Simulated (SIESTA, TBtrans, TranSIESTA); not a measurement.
# Green-function transport: 2 layers of NaF(001) between Mo(100) leads (partly relaxed at zero bias, lead layers held), part 2 of 3

Wanted: T(E) and the current-voltage curve of 2 layers of NaF(001) between Mo(100) leads (partly relaxed at zero bias, lead layers held). The current runs along the third cell vector; the first and last atoms are layers of the leads.

SIESTA 5.4.2, TranSIESTA 5.4.2 and TBtrans 5.4.2; LDA, numerical atomic orbitals (DZP), PseudoDojo norm-conserving files converted to PSML; periodic bulk run (the session's first sound run).

So far. Step 2 (Relaxing the channel): One of the self-consistent cycles on the way hit its cap; the geometry one move past that of the least force is carried on. Step 3 (The electrode): SIESTA lists orbital radii in bohr. The longest on the lead's atoms, 7.67 bohr, is 4.06 Å, so two such orbitals overlap up to 8.12 Å; the nearest atoms of layers two apart are 8.21 Å apart. The projectors of the pseudopotentials let the Hamiltonian reach a little farther than the overlap.

### Step 4. Self-consistent junction, 0 V

This step: LDA, numerical atomic orbitals (DZP), PseudoDojo norm-conserving files converted to PSML; open system by non-equilibrium Green functions (TranSIESTA 5.4.2).

System of this step: 2 layers of NaF(001) between Mo(100) leads as built, then partly relaxed. The cell holds 16 atoms: 12 Mo, 2 F and 2 Na. Cell: a = 3.160 Å, b = 3.160 Å, c = 24.730 Å, α = 90.0°, β = 90.0°, γ = 90.0°. Regions: left electrode layer, 4 atoms (4 Mo); scattering region, 8 atoms (4 Mo, 2 F and 2 Na); right electrode layer, 4 atoms (4 Mo). The structure's axis is c.

The scattering region is made self-consistent with the leads attached; the density comes from a contour in the complex plane, and the charge is free to flow in or out.

Input file DEV.fdf:

```
SystemLabel DEV
NumberOfAtoms 16
NumberOfSpecies 3
%block ChemicalSpeciesLabel
  1 42 Mo
  2 9 F
  3 11 Na
%endblock ChemicalSpeciesLabel
LatticeConstant 1.0 Ang
%block LatticeVectors
  3.160000 0.000000 0.000000
  0.000000 3.160000 0.000000
  0.000000 0.000000 24.730000
%endblock LatticeVectors
AtomicCoordinatesFormat Ang
%block AtomicCoordinatesAndAtomicSpecies
  0.000000 0.000000 0.790000 1
  1.580000 1.580000 2.370000 1
  0.000000 0.000000 3.950000 1
  1.580000 1.580000 5.530000 1
  0.000000 0.000000 7.103751 1
  1.580000 1.580000 8.647920 1
  1.580000 1.580000 11.161189 2
  0.000000 0.000000 11.168132 3
  0.000000 0.000000 13.568813 2
  1.580000 1.580000 13.561860 3
  0.000000 0.000000 16.082081 1
  1.580000 1.580000 17.626253 1
  0.000000 0.000000 19.200000 1
  1.580000 1.580000 20.780000 1
  0.000000 0.000000 22.360000 1
  1.580000 1.580000 23.940000 1
%endblock AtomicCoordinatesAndAtomicSpecies
XC.Functional LDA
XC.Authors PW92
PAO.BasisSize DZP
PAO.EnergyShift 0.01 Ry
PAO.SplitNorm 0.15
Mesh.Cutoff 300 Ry
ElectronicTemperature 300 K
Spin non-polarized
MaxSCFIterations 200
SCF.MustConverge true
SCF.DM.Tolerance 0.002
SCF.H.Tolerance 0.03 eV
TS.SCF.DM.Tolerance 0.0001
TS.SCF.H.Tolerance 2.205e-04 Ry
SCF.Mixer.Method Pulay
SCF.Mixer.Weight 0.05
SCF.Mixer.History 10
WriteMullikenPop 1
%block kgrid.MonkhorstPack
  8 0 0 0.0
  0 8 0 0.0
  0 0 2 0.0
%endblock kgrid.MonkhorstPack
%block TS.Elecs
  Left
  Right
%endblock TS.Elecs
%block TS.Elec.Left
  HS ELEC.TSHS
  DM-init bulk
  chemical-potential Left
  semi-inf-direction -A3
  electrode-position 1
  bulk true
  Eta 0.0001 eV
  Out-of-core true
  tbt.Out-of-core false
%endblock TS.Elec.Left
%block TS.Elec.Right
  HS ELEC.TSHS
  DM-init bulk
  chemical-potential Right
  semi-inf-direction +A3
  electrode-position end -1
  bulk true
  Eta 0.0001 eV
  Out-of-core true
  tbt.Out-of-core false
%endblock TS.Elec.Right
%block TS.ChemPots
  Left
  Right
%endblock TS.ChemPots
%block TS.ChemPot.Left
  mu V/2
  contour.eq
    begin
      C-Left
      T-Left
    end
%endblock TS.ChemPot.Left
%block TS.Contour.C-Left
  part circle
  from -80.0 eV + V/2 to -10 kT + V/2
  points 40
  method g-legendre
%endblock TS.Contour.C-Left
%block TS.Contour.T-Left
  part tail
  from prev to inf
  points 10
  method g-fermi
%endblock TS.Contour.T-Left
%block TS.ChemPot.Right
  mu -V/2
  contour.eq
    begin
      C-Right
      T-Right
    end
%endblock TS.ChemPot.Right
%block TS.Contour.C-Right
  part circle
  from -80.0 eV - V/2 to -10 kT - V/2
  points 40
  method g-legendre
%endblock TS.Contour.C-Right
%block TS.Contour.T-Right
  part tail
  from prev to inf
  points 10
  method g-fermi
%endblock TS.Contour.T-Right
TS.Elecs.Neglect.Principal true
TS.Contours.Eq.Pole 2.5 eV
%block TS.Contours.nEq
  neq
%endblock TS.Contours.nEq
%block TS.Contour.nEq.neq
  part line
  from -|V|/2 - 5 kT to |V|/2 + 5 kT
  delta 0.02 eV
  method mid-rule
%endblock TS.Contour.nEq.neq
Diag.ParallelOverK true
SaveElectrostaticPotential true
DM.UseSaveDM true
SolutionMethod transiesta
TS.Voltage 0 eV
TS.SCF.dQ.Converge false
TS.Contours.nEq.Eta 0.005 eV
```

Launch:

```bash
OMP_NUM_THREADS=1 mpirun -n 4 siesta DEV.fdf > main.scf0.out
```

The log of the run:

```text
[set-up: chosen lines alone; mixer, timer, moment and ruler lines and repeats of a warning are left out throughout]
                           *  WELCOME TO SIESTA  *
reinit: Reading from file DEV.fdf
reinit: System Label: DEV
Semicore shell(s) with  8 electrons included in the valence for Mo
Semicore shell(s) with  8 electrons included in the valence for Na
# WARNING: This information might be incomplete!
siesta: System type = bulk
initatomlists: Number of atoms, orbitals, and projectors:     16   272   258
redata: Spin configuration                          = none
redata: Mesh Cutoff                                 =   300.0000 Ry
redata: Max. number of SCF Iter                     =      200
Total number of electrons:   200.000000
siesta: k-grid: Number of k-points = 77
Electrode: Left has very few k-points in the semi-infinite direction, at least 20 is recommended.
ts: Voltage                                         =    0.0000 Volts
ts: Electronic temperature                          =  300.000000 K
ts: Solution method                                 =    BTD
ts:           >> Electrodes <<
ts: >> Left
ts:   Semi-infinite direction for electrode         = negative wrt. E3
ts:   Chemical shift                                =    0.000000 eV
ts:   Electronic temperature                        =  300.000000 K
ts:   Bulk H, S in electrode region                 =    T
ts: >> Right
ts:   Semi-infinite direction for electrode         = positive wrt. E3
ts:   Chemical shift                                =    0.000000 eV
ts:   Electronic temperature                        =  300.000000 K
ts:   Bulk H, S in electrode region                 =    T
ts:            >> Residual contour <<
ts:    Number of poles                              =   16
ts:          >> Equilibrium contour <<
 Left principal cell is perfect!
 Right principal cell is perfect!
Attempting to read DM, EDM from TSDE file... Failed...
Attempting to read DM from file... Failed...
transiesta: Initialization run using siesta
InitMesh: MESH = 36 x 36 x 270 = 349920
InitMesh: Mesh cutoff (required, used) =   300.000   329.444 Ry
[...]
iscf     Eharris(eV)        E_KS(eV)     FreeEng(eV)     dDmax    Ef(eV) dHmax(eV)
   scf:    1   -26655.726430   -26757.795591   -26757.819817  0.552504 -2.429482 48.481711
   scf:    2   -26171.292905   -26595.809731   -26595.844245  0.517557 -1.519519162.073402
   scf:    3   -26767.092543   -26772.676224   -26772.694103  0.377829 -2.406621 11.764792
   scf:    4   -26782.854751   -26778.068180   -26778.083460  0.102200 -2.576844  9.049303
   scf:    5   -26786.327174   -26783.202520   -26783.217143  0.146233 -2.852618 12.159873
   scf:    6   -26786.172525   -26785.465273   -26785.486783  0.176302 -3.375371 18.548873
   scf:    7   -26786.803598   -26786.309740   -26786.330948  0.047434 -3.513947 16.647008
   scf:    8   -26749.402570   -26777.990627   -26778.021433  0.142466 -3.827062 36.680737
   scf:    9   -26783.515434   -26788.211638   -26788.238631  0.107507 -3.826958  7.706694
   scf:   10   -26787.641486   -26787.945024   -26787.971686  0.004602 -3.827442  9.707928
   scf:   11   -26788.829415   -26788.577080   -26788.604825  0.019215 -3.831099  2.850370
   scf:   12   -26788.244084   -26788.436510   -26788.463866  0.007374 -3.836211  5.138675
   scf:   13   -26788.677504   -26788.586676   -26788.614443  0.005497 -3.842781  2.336411
   scf:   14   -26788.611841   -26788.621399   -26788.649254  0.010222 -3.851179  0.399472
   scf:   15   -26788.622564   -26788.622343   -26788.650134  0.000579 -3.850574  0.048022
   scf:   16   -26788.620396   -26788.621833   -26788.649500  0.001071 -3.851827  0.383054
   scf:   17   -26788.622789   -26788.622535   -26788.650229  0.000706 -3.852764  0.090802
   scf:   18   -26788.621690   -26788.622207   -26788.649867  0.000427 -3.852368  0.279930
   scf:   19   -26788.622616   -26788.622598   -26788.650274  0.000617 -3.854194  0.015240
SCF Convergence by DM+H criterion
max |DM_out - DM_in|         :     0.0006166450
max |H_out - H_in|      (eV) :     0.0152397376
SCF cycle converged after 19 iterations
[...]
*  WELCOME TO TRANSIESTA  *
[...]
transiesta: Initializing bulk DM in electrodes.
[...]
transiesta: Charge distribution, target =    200.00000
Total charge                  [Q]  :    199.94038
Device                        [D]  :     86.31109
Left                          [E1] :    54.29402
Left                 / device [C1] :     1.66763
Right                         [E2] :    54.29402
Right                / device [C2] :     1.66764
Other                         [O]  :      1.70598
Excess charge                [dQ]  : -5.96168E-02
ts-q:         D        E1        C1        E2        C2         dQ
ts-q:    86.786    54.294     1.484    54.294     1.471  0.354E-01
[...]
iscf     Eharris(eV)        E_KS(eV)     FreeEng(eV)     dDmax    Ef(eV) dHmax(eV)
ts-scf:    1   -33420.105573   -33431.502768   -33431.502768  0.102014 -3.854194  6.832648
ts-q:  1157.168    54.294 -1175.792    54.294  -968.884 -0.108E+04
ts-scf:    2 15768715.477329  3261060.914998  3261060.914998477.899507 -3.854194**********
[... further lines left out ...]
ts-q:    86.368    54.294     1.662    54.294     1.663 -0.132E-01
ts-scf:   13   -33445.088542   -33445.047523   -33445.047523  0.003612 -3.854194  0.051129
ts-q:    86.368    54.294     1.663    54.294     1.662 -0.134E-01
ts-scf:   14   -33445.024620   -33445.036081   -33445.036081  0.000214 -3.854194  0.052286
ts-q:    86.366    54.294     1.660    54.294     1.663 -0.168E-01
ts-scf:   15   -33444.961560   -33444.999041   -33444.999041  0.003291 -3.854194  0.180983
ts-q:    86.369    54.294     1.664    54.294     1.664 -0.864E-02
ts-scf:   16   -33445.164676   -33445.082058   -33445.082058  0.000936 -3.854194  0.013225
ts-q:    86.368    54.294     1.665    54.294     1.665 -0.893E-02
ts-scf:   17   -33445.086785   -33445.084423   -33445.084423  0.000167 -3.854194  0.016030
ts-q:    86.368    54.294     1.665    54.294     1.665 -0.866E-02
ts-scf:   18   -33445.104680   -33445.094551   -33445.094551  0.000095 -3.854194  0.013286
ts-q:    86.368    54.294     1.665    54.294     1.665 -0.824E-02
ts-scf:   19   -33445.123976   -33445.109264   -33445.109264  0.000268 -3.854194  0.008463
ts-q:    86.369    54.294     1.665    54.294     1.665 -0.822E-02
ts-scf:   20   -33445.118937   -33445.114100   -33445.114100  0.000186 -3.854194  0.007805
ts-q:    86.369    54.294     1.664    54.294     1.664 -0.817E-02
ts-scf:   21   -33445.123208   -33445.118654   -33445.118654  0.000327 -3.854194  0.007895
ts-q:    86.369    54.294     1.665    54.294     1.665 -0.807E-02
ts-scf:   22   -33445.122133   -33445.120394   -33445.120394  0.000070 -3.854194  0.006606
ts-q:    86.369    54.294     1.665    54.294     1.665 -0.755E-02
ts-scf:   23   -33445.149411   -33445.134903   -33445.134903  0.000196 -3.854194  0.002009
ts-q:    86.369    54.294     1.665    54.294     1.665 -0.739E-02
ts-scf:   24   -33445.143317   -33445.139110   -33445.139110  0.000067 -3.854194  0.001342
SCF Convergence by DM+H criterion
max |DM_out - DM_in|         :     0.0000666223
max |H_out - H_in|      (eV) :     0.0013417803
     Q(TS) - Q(dev)          :    -0.0073903853
SCF cycle converged after 24 iterations
[...]
siesta: E_KS(eV) =           -26789.9073
[...]
Max    1.497946    constrained
[...]
Max    1.497946    constrained
[...]
transiesta: Charge distribution, target =    200.00000
Total charge                  [Q]  :    199.99261
Device                        [D]  :     86.36944
Left                          [E1] :    54.29402
Left                 / device [C1] :     1.66456
Right                         [E2] :    54.29402
Right                / device [C2] :     1.66459
Other                         [O]  :      1.70598
Excess charge                [dQ]  : -7.39039E-03
[...]
siesta: Final energy (eV):
siesta:  Band Struct. =   -5633.000044
siesta:       Kinetic =    9615.480329
siesta:       Hartree =    7638.889105
siesta:         Edftu =       0.000000
siesta:       Eso     =       0.000000
siesta:    Ext. field =       0.000000
siesta:         Exch. =   -3603.477562
siesta:         Corr. =    -394.645774
siesta:     Bulk bias =       0.000000
siesta:   Exch.-corr. =   -3998.123335
siesta:  Ion-electron =  -26240.816900
siesta:       Ion-ion =  -13805.336541
siesta:       Ekinion =       0.000000
siesta: D3 dispersion =       0.000000
siesta:         Total =  -26789.907341
ts:         E-dN  =       0.000000
ts:     Band Stru =   -2425.042877
ts:       Kinetic =    4818.746346
ts:      Ion-elec =  -28099.314685
ts:         Total =  -33445.139110
siesta:         Fermi =      -3.854194
siesta: Atomic forces (eV/Ang):
siesta:      1   -0.000000   -0.000000   -0.006407
siesta:      2   -0.000000   -0.000000   -0.087193
siesta:      3   -0.000000    0.000001   -0.103825
siesta:      4    0.000000    0.000002    0.977159
siesta:      5    0.000000   -0.000002    0.509170
siesta:      6   -0.000000   -0.000000   -1.497946
siesta:      7    0.000000    0.000001   -0.154928
siesta:      8    0.000000   -0.000001   -0.190353
siesta:      9    0.000000    0.000001    0.154871
siesta:     10    0.000000   -0.000001    0.190427
siesta:     11   -0.000000   -0.000000    1.497772
siesta:     12    0.000000   -0.000002   -0.508634
siesta:     13    0.000000    0.000002   -0.977320
siesta:     14   -0.000000    0.000001    0.103470
siesta:     15   -0.000000   -0.000000    0.087279
siesta:     16   -0.000000   -0.000000    0.006471
siesta: ----------------------------------------
siesta:    Tot   -0.000000    0.000000    0.000012
[...]
WARNING: BASIS_ENTHALPY and BASIS_HARRIS_ENTHALPY files are deprecated. They will be removed in future releases.
[...]
Mulliken Atomic Populations:
Atom #   charge [q] valence [e]  Species
     1     0.000066   13.999934  Mo
     2     0.000069   13.999931  Mo
     3    -0.002028   14.002028  Mo
     4     0.022601   13.977399  Mo
     5    -0.044588   14.044588  Mo
     6     0.018391   13.981609  Mo
     7    -0.340691    7.340691  F
     8     0.349879    8.650121  Na
     9    -0.340690    7.340690  F
    10     0.349879    8.650121  Na
    11     0.018394   13.981606  Mo
    12    -0.044585   14.044585  Mo
    13     0.022586   13.977414  Mo
    14    -0.002027   14.002027  Mo
    15     0.000069   13.999931  Mo
    16     0.000066   13.999934  Mo
--------------------
 Total     0.007390
[...]
Job completed
Job completed
```

Elapsed: 2.6 min, on 4 MPI ranks of Arm Neoverse V2, shared host; peak memory 1.1 GiB.

Numbers from this step:

```yaml
orbitals: 272
excess_charge_of_the_open_region: -0.00739 e
```

The open region is not held to a fixed charge; it ends 0.0074 electron under neutrality, which is small. The largest force on an atom between the electrode layers and over 3 Å from them is 1.5 eV/Å.

[end of part 2 of 3]

[Logs are printed without paths, hosts, clocks, repeated set-up lines and the standing remarks that a program may print on its own settings, such as how far it seeks lower states.]

[Hosts, paths, dates, database ids (printed as entryN), source tags and the programs' standing remarks are cut or masked in the printed files.]

[The hand estimate by Mott's formula is printed only where it lies within 25 % of the full integral.]
